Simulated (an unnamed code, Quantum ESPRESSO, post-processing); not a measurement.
# Calculated records

## Au(111) with two reversed steps (an extrinsic fault): ballistic transmission

The cell holds 16 atoms: 16 Au. Cell: a = 2.949 Å, b = 2.949 Å, c = 38.521 Å, α = 90.0°, β = 90.0°, γ = 60.0°. It derives from Au. Regions: left lead, 6 atoms (6 Au); channel, 4 atoms (4 Au); right lead, 6 atoms (6 Au). The structure is stacked along c, and the current runs across the ab planes.

- method: plane-wave DFT, PBE, JTH PAW pseudopotentials (and 3 further levels or steps)
- program: Quantum ESPRESSO 7.5, the unnamed code and post-processing
- settings of one run: cutoff 45 Ry, smearing, Marzari-Vanderbilt smearing, smearing width 0.01 Ry, SCF threshold 1.00e-7 Ry, jth-pbe-2.0 potentials, 9×9×1 k-mesh, mpi ranks 4, pools 4, omp threads 1
- notes: The mean rests on 19 distinct points, the heaviest weighing 0.08, and the mesh was not tested, so even the second digit is unsure. The geometry is as built, not relaxed, and the leads are short. Spin-orbit coupling is left out; depending on the atoms that carry the levels of interest, it can split and shift them by tenths of an eV to an eV or more.
- conductance from T at the Fermi level, a cell (G₀ = 2e²/h): 0.849 G₀
- conductance per area: 874 S/μm²
- lead channels per spin: 0.85
- the same conductance by the unnamed code: 0.850 G₀

The junction conducts 0.849 G₀ a cell at the Fermi level (PBE, JTH PAW). At the Fermi level the junction passes 99 % of what the leads offer, nearly all.

Wall times in the study that this comes from, which may hold more runs than are used here (PBE, Au, 16 atoms), on shared hosts:

| program | run | k-mesh | cutoff | hardware | runs | wall time |
| --- | --- | --- | --- | --- | --- | --- |
| unnamed code | SCF and transmission | 9×9×1 | 420 eV | 4 threads of Arm Neoverse V2 | 1 | 15 s |

Each time is that of one step. Some steps read the files of earlier runs, which need not all be listed here.

[Hosts, paths, dates, database ids (printed as entryN), source tags and the programs' standing remarks are cut or masked in the printed files.]

[Maps of the electrostatic potential energy from the unnamed code leave out the sawtooth potential of an applied field or a dipole correction, so their vacuum need not be flat; planar profiles and work functions include it.]
